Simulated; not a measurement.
# Metal on semiconductor: SiC/WS2/Mg, part 4 of 5

Aim: where the metal's Fermi level sits in the semiconductor's gap in SiC/WS2/Mg, and what the stack passes. The semiconductor is SiC zinc blende(111), undoped, with its far face capped by hydrogen, and the metal is Mg hcp(0001), with WS2 2H layers between them (two layers in the relaxed core). After relaxation the nearest pair at the metal is Mg–S at 2.67 Å, along the normal. The common net has a side of 3.097 Å, which strains the semiconductor by +0.0 %, the layer between by -2.3 % and the metal by -2.9 %, against typed lattice constants near PBE's. The first steps treat the bulk crystals alone.

PBE+D3(BJ) DFT, plane waves, PAW files (the session's first sound run).

So far. Step 4 (Relaxation): The largest force component on a free atom ends at 0.029 eV/Å. At one or more of this run's solves the program warned of density in the dipole ramp over its bound, where dipole, forces and levels can be off. Step 5 (T(E) from the semiconductor into the metal, atomic …): The semiconductor's channels close between -1.30 and +0.05 eV.

**6. T(E) from the semiconductor into the metal, atomic planes in the barrier 12, gap between the electrodes 26.68 Å**

Level of this step: PBE DFT, plane waves, PAW files; ballistic transmission by layer matching between semi-infinite leads.

System of this step: SiC/WS2/Mg. The cell holds 45 atoms: 10 C, 10 Si, 8 S, 4 W, 12 Mg and 1 H. Cell: a = 3.097 Å, b = 3.097 Å, c = 106.997 Å, α = 90.0°, β = 90.0°, γ = 120.0°. Regions: left electrode, 20 atoms (10 C and 10 Si); barrier, 12 atoms (8 S and 4 W); right electrode, 12 atoms (12 Mg). Vacuum lies along c.

A thicker layer between them.

input.yaml

```yaml
crystal:
  lattice:
    - [3.097, 0.0, 0.0]
    - [-1.5485, 2.6820806755, 0.0]
    - [0.0, 0.0, 106.9967681402]
  atoms:
    - { symbol: C, position: [0.66666667, 0.33333333, 0.1411257579] }
    - { symbol: Si, position: [0.0, 0.0, 0.146944891] }
    - { symbol: C, position: [0.0, 0.0, 0.1645597019] }
    - { symbol: Si, position: [0.33333333, 0.66666667, 0.1703788349] }
    - { symbol: C, position: [0.33333333, 0.66666667, 0.1879936458] }
    - { symbol: Si, position: [0.66666667, 0.33333333, 0.1938127789] }
    - { symbol: C, position: [0.66666667, 0.33333333, 0.2114275898] }
    - { symbol: Si, position: [0.0, 0.0, 0.2172467228] }
    - { symbol: C, position: [0.0, 0.0, 0.2348615337] }
    - { symbol: Si, position: [0.33333333, 0.66666667, 0.2406806668] }
    - { symbol: C, position: [0.33333333, 0.66666667, 0.2582954777] }
    - { symbol: Si, position: [0.66666667, 0.33333333, 0.2641146107] }
    - { symbol: C, position: [0.66666667, 0.33333333, 0.2817294216] }
    - { symbol: Si, position: [0.0, 0.0, 0.2875485547] }
    - { symbol: C, position: [0.0, 0.0, 0.3051633656] }
    - { symbol: Si, position: [0.33333333, 0.66666667, 0.3109824986] }
    - { symbol: C, position: [0.33333333, 0.66666667, 0.3285973095] }
    - { symbol: Si, position: [0.66666667, 0.33333333, 0.3344164426] }
    - { symbol: C, position: [0.66666667, 0.33333333, 0.3523035693] }
    - { symbol: Si, position: [0.0, 0.0, 0.3575495263] }
    - { symbol: S, position: [0.0, 0.0, 0.3786300714] }
    - { symbol: W, position: [0.66666667, 0.33333333, 0.3941258526] }
    - { symbol: S, position: [0.0, 0.0, 0.4091947545] }
    - { symbol: S, position: [0.66666667, 0.33333333, 0.4364197727] }
    - { symbol: W, position: [0.0, 0.0, 0.4513837032] }
    - { symbol: S, position: [0.66666667, 0.33333333, 0.4664475122] }
    - { symbol: S, position: [0.0, 0.0, 0.4942094741] }
    - { symbol: W, position: [0.66666667, 0.33333333, 0.5097052553] }
    - { symbol: S, position: [0.0, 0.0, 0.5247741572] }
    - { symbol: S, position: [0.66666667, 0.33333333, 0.5519991755] }
    - { symbol: W, position: [0.0, 0.0, 0.5669631059] }
    - { symbol: S, position: [0.66666667, 0.33333333, 0.5820269149] }
    - { symbol: Mg, position: [0.66666667, 0.33333333, 0.6069390795] }
    - { symbol: Mg, position: [0.33333333, 0.66666667, 0.6310789269] }
    - { symbol: Mg, position: [0.66666667, 0.33333333, 0.654922437] }
    - { symbol: Mg, position: [0.33333333, 0.66666667, 0.6787260469] }
    - { symbol: Mg, position: [0.66666667, 0.33333333, 0.7025296569] }
    - { symbol: Mg, position: [0.33333333, 0.66666667, 0.7263332668] }
    - { symbol: Mg, position: [0.66666667, 0.33333333, 0.7501368767] }
    - { symbol: Mg, position: [0.33333333, 0.66666667, 0.7739404867] }
    - { symbol: Mg, position: [0.66666667, 0.33333333, 0.7977440966] }
    - { symbol: Mg, position: [0.33333333, 0.66666667, 0.8215477066] }
    - { symbol: Mg, position: [0.66666667, 0.33333333, 0.8453513165] }
    - { symbol: Mg, position: [0.33333333, 0.66666667, 0.8691549264] }
    - { symbol: H, position: [0.66666667, 0.33333333, 0.1308450736] }
kpoints:
  mp_grid: { grid: [12, 12, 1] }
scf:
  occupations: { method: fermi_dirac, width: 0.1 }
  max_iter: 150
hamiltonian:
  xc: pbe
efield:
  axis: 3
  dipole_correction: true
output:
  transmission:
    kmesh: [18, 18]
    e_range: [-2.5, 2.5]
    de: 0.05
    leads: [[8, 10], [38, 40]]
  dos: { projected: true, e_range: [-6, 5], de: 0.05 }
  write_potential: true
  write_density: true
  volumetric_format: npy
```

Started as:

```bash
$ dft run input.yaml --threads 4 --pin off --max-ram 12288MiB --backend cpu --events-out ev --progress --plain --runs-dir out
```

Numbers of over 12 decimals in the logs are rounded to 6 here.

Log:

```text
[...]
Crystal: 45 atoms, lattice volume = 888.758 Å³
Basis set: ecut = 420 eV, 17289 PW (Γ)
Bands: 198, of which v1, the nominal top of the filled ones, is band 153 counted from 1 (152 counted from 0)
Symmetry: 6 space group operations
[...]
k-points: 19 of 144 (time reversal used)
[...]
SCF iter   1: F=—  HF=-80736.548498 eV  |F-HF|=—  |Δ(HF+E_count)|=         —  Δρ=4.24e-3  dr2=4.12e1  ethr=1.77e-3  p=-0.084 e·Å  D=-1.71e-2 V/Å  ΔV_dip=1.83 eV  dr2_dipole=2.20e1  V_vac-E_F(+/−)=3.75/1.92 eV  ⟨swp⟩=11.8  Hψ=22495  notcnv=0  defer=114
[...]
SCF iter  17: F=-80736.381580 eV  HF=-80736.381580 eV  |F-HF|=5.96e-8  |Δ(HF+E_count)|=   8.73e-9  Δρ=9.88e-7  dr2=6.46e-8  ethr=3.28e-11  p=-0.038 e·Å  D=-7.81e-3 V/Å  ΔV_dip=0.84 eV  dr2_dipole=4.14e-9  V_vac-E_F(+/−)=3.74/2.91 eV  ⟨swp⟩=19.7  Hψ=14004  notcnv=0
SCF 1 converged in 17 iterations: F = -80736.381580 eV  dr2 = 6.46e-8
[...]
transmission: 330 of 3293 steps passed
transmission: 662 of 3293 steps passed
[...]
transmission: 3293 of 3293 steps passed
[...]
SCF converged after 17 iterations
Free energy (F): -80736.381580 eV
[...]
Internal energy: -80736.093782 eV  (E = F + TS)
E sigma→0 (E₀):  -80736.237681 eV
Entropy (-TS):   -0.287799 eV (-6.396 meV/atom)
Fermi energy:    6.585524 eV
Dipole field:    D = -0.007768 V/Å  (p = -0.038152 e·Å, saw-weighted, corrected)
Work function:   Φ+ = 3.7386 eV   Φ− = 2.9075 eV
[...]
--- Band table (eV; the first three rows and the last of 19) ---
  k-point 0: bands = [... 149 lower, 5.3038, 5.4020, 5.5696, 5.7690, 6.3871, 7.3095, 7.3894, 7.3894, ... 41 higher]
  k-point 1: bands = [... 149 lower, 5.2322, 5.3526, 5.5944, 5.6323, 6.4855, 7.1737, 7.3684, 7.4086, ... 41 higher]
  k-point 2: bands = [... 149 lower, 5.0200, 5.1049, 5.2303, 5.8587, 6.7419, 6.7495, 7.3544, 7.3643, ... 41 higher]
  k-point 18: bands = [... 149 lower, 6.4803, 6.5346, 6.5513, 6.7202, 6.7358, 6.7774, 6.7883, 6.9021, ... 41 higher]
--- Transmission ---
  basis      : 73 plane waves across, 89 finite elements along
  points     : 37, standing for a mesh of 18 x 18
[...]
channels       : 0.000000e0 a spin
[...]
slowest decay  : 0.0379 /Å at (0.5000, 0.0000)
[...]
channels       : 7.438272e-1 a spin
[...]
slowest decay  : 0.0137 /Å at (0.3333, 0.2778)
  junction   : crystal 0 to crystal 1, 26.38 to 75.74 Å
    transmission   : 0.000000e0 a spin
[...]
```

It took 2.8 min on 4 threads of Intel Xeon 6975P-C (Granite Rapids), shared host; peak memory 5.8 GiB.

This step gave:

| Item | Value |
| --- | --- |
| free energy | -80736.3816 eV |
| Fermi energy | 6.586 eV |
| potential step in the lower lead | 41.9 meV |
| work function, upper face | 3.739 eV |
| work function, lower face | 2.907 eV |
| dipole moment | -0.03815 e·Å |
| dipole field | -0.007768 V/Å |

One spin. Table of transmission, zone mean by energy, zero at the Fermi level:

energy (eV), transmission, zone mean and a bar:
```
    -2.50      0.062 ###############
    -2.35      0.026 ######
    -2.30      0.047 ###########
    -2.15      0.004 #
    -2.00      0.001 
    -1.80      0.002 #
    -1.65      0.000 
    -1.45      0.000 
    -1.30      0.000 
    -1.10      0.000 
    -0.95      0.000 
    -0.80      0.000 
    -0.60      0.000 
    -0.45      0.000 
    -0.25      0.000 
    -0.10      0.000 
     0.00      0.000 
     0.10      0.000 
     0.25      0.000 
     0.45      0.000 
     0.60      0.000 
     0.80      0.000 
     0.95      0.000 
     1.10      0.000 
     1.30      0.020 #####
     1.45      0.045 ###########
     1.65      0.121 #############################
     1.80      0.081 ###################
     2.00      0.054 #############
     2.10      0.065 ################
     2.15      0.031 #######
     2.35      0.088 #####################
     2.45      0.125 ##############################
     2.50      0.085 ####################
```

One spin. Table of open channels, zone mean by energy, zero at the Fermi level:

```
energy (eV)  lower lead  upper lead
     -2.400        1.14       0.873
     -2.200       0.806       0.920
     -2.000       0.620       0.948
     -1.800       0.435       0.963
     -1.600       0.269       0.907
     -1.400       0.102       0.963
     -1.200           0        1.00
     -1.000           0       0.929
     -0.800           0       0.910
     -0.600           0       0.713
     -0.400           0       0.744
     -0.200           0       0.818
      0.000           0       0.744
      0.200      0.0278       0.892
      0.400      0.0648       0.954
      0.600       0.120        1.16
      0.800       0.176        1.31
      1.000       0.213        1.25
      1.200       0.306        1.25
      1.400       0.343        1.32
      1.600       0.361        1.32
      1.800       0.491        1.23
      2.000       0.528        1.23
      2.200       0.602        1.30
      2.400       0.676        1.50
```

Projected DOS an atom over height of the atomic layer and energy from the Fermi level. Layers: H C Si C Si C Si C Si C Si C Si C Si C Si C Si C Si S W S S W S S W S S W S Mg Mg Mg Mg Mg Mg Mg Mg Mg Mg Mg Mg; projections on atoms miss part of the total, and the computed bands can run out at the top of the range; a column is the mean of 3 neighbouring layers, the last of those left over.

Ten even steps from '_' (0.00 states/eV) to '@' (1.20 states/eV), each cell a mean:
```
....::........________________
::::::::::::::........________
::::::::::::::::--::::________
....::::::..==::====--________
............::==****==________
__..........::**%%%%**________
____________..##@@@@%%________
____________..**--==%%________
____________..**..::--........
____________..--____..__....__
____________..--______........
______________________........
________________....__........
..::..::..____..****::::::::::
::--::--::::__++++++**::::::::
::++--==----__==**##==::::::::
::++--++--++..++##****::::::::
::++==++--++::++******......::
::++======++--******##::::::::
::==--==--====##++++++........
::--::----====++****++........
--::::--::----==++++==........
```
Columns: height of the atomic layer (Å) from 14.9 to 90.5 (not evenly spaced); rows upwards: energy from the Fermi level (eV) from -6 to 5.

The semiconductor's channels close between -1.30 and +0.05 eV. In the worse lead the potential repeats within 42 meV, which the program flags as too much for a lead, so a field runs through the lead, as a polar stacking gives, or the lead is short.

**7. The contact's transmission, atomic planes in the barrier 18, gap between the electrodes 39.05 Å**

System of this step: SiC/WS2/Mg. The cell holds 51 atoms: 10 C, 10 Si, 12 S, 6 W, 12 Mg and 1 H. Its edges and angles: a = 3.097 Å, b = 3.097 Å, c = 119.363 Å, α = 90.0°, β = 90.0°, γ = 120.0°. Regions: left electrode, 20 atoms (10 C and 10 Si); barrier, 18 atoms (12 S and 6 W); right electrode, 12 atoms (12 Mg). Vacuum lies along c.

A thicker layer between them.

input.yaml

```yaml
crystal:
  lattice:
    - [3.097, 0.0, 0.0]
    - [-1.5485, 2.6820806755, 0.0]
    - [0.0, 0.0, 119.3633906947]
  atoms:
    - { symbol: C, position: [0.66666667, 0.33333333, 0.1265044492] }
    - { symbol: Si, position: [0.0, 0.0, 0.1317206921] }
    - { symbol: C, position: [0.0, 0.0, 0.1475105237] }
    - { symbol: Si, position: [0.33333333, 0.66666667, 0.1527267665] }
    - { symbol: C, position: [0.33333333, 0.66666667, 0.1685165981] }
    - { symbol: Si, position: [0.66666667, 0.33333333, 0.1737328409] }
    - { symbol: C, position: [0.66666667, 0.33333333, 0.1895226725] }
    - { symbol: Si, position: [0.0, 0.0, 0.1947389153] }
    - { symbol: C, position: [0.0, 0.0, 0.2105287469] }
    - { symbol: Si, position: [0.33333333, 0.66666667, 0.2157449897] }
    - { symbol: C, position: [0.33333333, 0.66666667, 0.2315348213] }
    - { symbol: Si, position: [0.66666667, 0.33333333, 0.2367510641] }
    - { symbol: C, position: [0.66666667, 0.33333333, 0.2525408957] }
    - { symbol: Si, position: [0.0, 0.0, 0.2577571385] }
    - { symbol: C, position: [0.0, 0.0, 0.2735469701] }
    - { symbol: Si, position: [0.33333333, 0.66666667, 0.278763213] }
    - { symbol: C, position: [0.33333333, 0.66666667, 0.2945530446] }
    - { symbol: Si, position: [0.66666667, 0.33333333, 0.2997692874] }
    - { symbol: C, position: [0.66666667, 0.33333333, 0.3158032216] }
    - { symbol: Si, position: [0.0, 0.0, 0.3205056721] }
    - { symbol: S, position: [0.0, 0.0, 0.3394021712] }
    - { symbol: W, position: [0.66666667, 0.33333333, 0.3532925148] }
    - { symbol: S, position: [0.0, 0.0, 0.3668002058] }
    - { symbol: S, position: [0.66666667, 0.33333333, 0.3912045809] }
    - { symbol: W, position: [0.0, 0.0, 0.4046181761] }
    - { symbol: S, position: [0.66666667, 0.33333333, 0.4181213019] }
    - { symbol: S, position: [0.0, 0.0, 0.4430069907] }
    - { symbol: W, position: [0.66666667, 0.33333333, 0.4568973343] }
    - { symbol: S, position: [0.0, 0.0, 0.4704050253] }
    - { symbol: S, position: [0.66666667, 0.33333333, 0.4948094005] }
    - { symbol: W, position: [0.0, 0.0, 0.5082229956] }
    - { symbol: S, position: [0.66666667, 0.33333333, 0.5217261214] }
    - { symbol: S, position: [0.0, 0.0, 0.5466118103] }
    - { symbol: W, position: [0.66666667, 0.33333333, 0.5605021539] }
    - { symbol: S, position: [0.0, 0.0, 0.5740098449] }
    - { symbol: S, position: [0.66666667, 0.33333333, 0.59841422] }
    - { symbol: W, position: [0.0, 0.0, 0.6118278152] }
    - { symbol: S, position: [0.66666667, 0.33333333, 0.625330941] }
    - { symbol: Mg, position: [0.66666667, 0.33333333, 0.6476620852] }
    - { symbol: Mg, position: [0.33333333, 0.66666667, 0.6693009281] }
    - { symbol: Mg, position: [0.66666667, 0.33333333, 0.6906741357] }
    - { symbol: Mg, position: [0.33333333, 0.66666667, 0.7120115769] }
    - { symbol: Mg, position: [0.66666667, 0.33333333, 0.7333490181] }
    - { symbol: Mg, position: [0.33333333, 0.66666667, 0.7546864593] }
    - { symbol: Mg, position: [0.66666667, 0.33333333, 0.7760239005] }
    - { symbol: Mg, position: [0.33333333, 0.66666667, 0.7973613418] }
    - { symbol: Mg, position: [0.66666667, 0.33333333, 0.818698783] }
    - { symbol: Mg, position: [0.33333333, 0.66666667, 0.8400362242] }
    - { symbol: Mg, position: [0.66666667, 0.33333333, 0.8613736654] }
    - { symbol: Mg, position: [0.33333333, 0.66666667, 0.8827111067] }
    - { symbol: H, position: [0.66666667, 0.33333333, 0.1172888933] }
kpoints:
  mp_grid: { grid: [12, 12, 1] }
scf:
  occupations: { method: fermi_dirac, width: 0.1 }
  max_iter: 150
hamiltonian:
  xc: pbe
efield:
  axis: 3
  dipole_correction: true
output:
  transmission:
    kmesh: [18, 18]
    e_range: [-2.5, 2.5]
    de: 0.05
    leads: [[8, 10], [44, 46]]
  dos: { projected: true, e_range: [-6, 5], de: 0.05 }
  write_potential: true
  write_density: true
  volumetric_format: npy
```

Log:

```text
[...]
Crystal: 51 atoms, lattice volume = 991.481 Å³
Basis set: ecut = 420 eV, 19263 PW (Γ)
Bands: 230, of which v1, the nominal top of the filled ones, is band 179 counted from 1 (178 counted from 0)
Symmetry: 6 space group operations
[...]
k-points: 19 of 144 (time reversal used)
[...]
points     : 37, standing for a mesh of 18 x 18
[...]
channels       : 0.000000e0 a spin
[...]
slowest decay  : 0.0376 /Å at (0.5000, 0.0000)
[...]
channels       : 7.438272e-1 a spin
[...]
slowest decay  : 0.0136 /Å at (0.3333, 0.2778)
  junction   : crystal 0 to crystal 1, 26.38 to 88.11 Å
    transmission   : 0.000000e0 a spin
[...]
[key lines of the parts left out:]
SCF converged after 22 iterations
Free energy (F): -105118.932062 eV
Fermi energy:    7.220450 eV
Dipole field:    D = -0.006948 V/Å  (p = -0.038071 e·Å, saw-weighted, corrected)
Work function:   Φ+ = 3.7371 eV   Φ− = 2.9078 eV
```

Run time: 4.2 min. Hardware: 4 threads; peak memory 7.2 GiB; 17 min of CPU time.

One spin. Transmission, zone mean against energy, zero at the Fermi level:

| energy (eV) | transmission, zone mean |
| --- | --- |
| -2.50 | 0.0261 |
| -2.35 | 0.0175 |
| -2.15 | 0.0249 |
| -2.00 | 5.1e-4 |
| -1.80 | 0.00103 |
| -1.65 | 1.3e-5 |
| -1.45 | 2.6e-8 |
| -1.30 | 4.7e-6 |
| -1.10 | 0 |
| -0.95 | 0 |
| -0.80 | 0 |
| -0.60 | 0 |
| -0.45 | 0 |
| -0.25 | 0 |
| -0.10 | 0 |
| 0.00 | 0 |
| 0.10 | 0 |
| 0.25 | 2.1e-14 |
| 0.45 | 1.5e-13 |
| 0.60 | 1.8e-11 |
| 0.80 | 1.8e-11 |
| 0.95 | 4.2e-8 |
| 1.10 | 1.2e-4 |
| 1.30 | 0.0229 |
| 1.45 | 0.0376 |
| 1.60 | 0.108 |
| 1.65 | 0.0782 |
| 1.70 | 0.115 |
| 1.80 | 0.0644 |
| 1.90 | 0.0636 |
| 2.00 | 0.0565 |
| 2.15 | 0.0748 |
| 2.35 | 0.0478 |
| 2.45 | 0.105 |
| 2.50 | 0.0941 |

The semiconductor's channels close between -1.30 and +0.05 eV. In the worse lead the potential repeats within 42 meV, which the program flags as too much for a lead, so a field runs through the lead, as a polar stacking gives, or the lead is short.

**8. The series together**

Times are for 4 threads of Intel Xeon 6975P-C (Granite Rapids), shared host. The series side by side:

| no. | gap between the electrodes (Å) | potential step in the lower lead (meV) | time | memory (GiB) |
| --- | --- | --- | --- | --- |
| 1 | 14.32 | 41.8 | 2 min | 4.4 |
| 2 | 26.68 | 41.9 | 2.8 min | 5.8 |
| 3 | 39.05 | 41.9 | 4.2 min | 7.2 |

The runs together. The transmission, zone mean by energy, zero at the Fermi level:

| energy (eV) | 14.32 | 26.68 | 39.05 |
| --- | --- | --- | --- |
| -2.50 | 0.111 | 0.0623 | 0.0261 |
| -2.35 | 0.0243 | 0.0263 | 0.0175 |
| -2.25 | 0.00879 | 0.0445 | 0.0123 |
| -2.10 | 0.00331 | 0.00405 | 0.00514 |
| -1.95 | 9.5e-4 | 8.9e-4 | 5.9e-4 |
| -1.80 | 3.4e-4 | 0.00215 | 0.00103 |
| -1.70 | 8.6e-4 | 0.00217 | 0.00227 |
| -1.55 | 3.7e-7 | 4.0e-7 | 3.0e-7 |
| -1.40 | 0 | 0 | 0 |
| -1.30 | 2.3e-5 | 3.5e-6 | 4.7e-6 |
| -1.15 | 0 | 0 | 0 |
| -1.00 | 0 | 0 | 0 |
| -0.90 | 0 | 0 | 0 |
| -0.75 | 0 | 0 | 0 |
| -0.60 | 0 | 0 | 0 |
| -0.45 | 0 | 0 | 0 |
| -0.35 | 0 | 0 | 0 |
| -0.20 | 0 | 0 | 0 |
| -0.05 | 0 | 0 | 0 |
| 0.00 | 0 | 0 | 0 |
| 0.05 | 1.8e-6 | 5.1e-11 | 1.3e-15 |
| 0.20 | 1.2e-5 | 4.0e-10 | 1.2e-14 |
| 0.35 | 4.5e-5 | 1.8e-9 | 6.6e-14 |
| 0.45 | 7.0e-5 | 3.4e-9 | 1.5e-13 |
| 0.60 | 0.00105 | 1.5e-7 | 1.8e-11 |
| 0.75 | 5.5e-4 | 9.0e-8 | 1.5e-11 |
| 0.90 | 0.00112 | 2.3e-7 | 6.8e-11 |
| 1.00 | 0.00164 | 1.4e-5 | 4.2e-7 |
| 1.15 | 0.00392 | 0.00296 | 0.00546 |
| 1.30 | 0.0526 | 0.0198 | 0.0229 |
| 1.40 | 0.0612 | 0.0274 | 0.0295 |
| 1.55 | 0.0740 | 0.0463 | 0.0333 |
| 1.70 | 0.162 | 0.117 | 0.115 |
| 1.80 | 0.118 | 0.0805 | 0.0644 |
| 1.95 | 0.0930 | 0.0800 | 0.0483 |
| 2.10 | 0.106 | 0.0654 | 0.0443 |
| 2.20 | 0.176 | 0.0429 | 0.0538 |
| 2.25 | 0.125 | 0.0698 | 0.0188 |
| 2.30 | 0.171 | 0.0745 | 0.0450 |
| 2.35 | 0.151 | 0.0881 | 0.0478 |
| 2.50 | 0.213 | 0.0846 | 0.0941 |

(Continued in part 5 of 5.)

[Logs are printed without paths, hosts, clocks, repeated set-up lines and the standing remarks that a program may print on its own settings, such as how far it seeks lower states.]

[Hosts, paths, dates, database ids (printed as entryN), source tags and the programs' standing remarks are cut or masked in the printed files.]
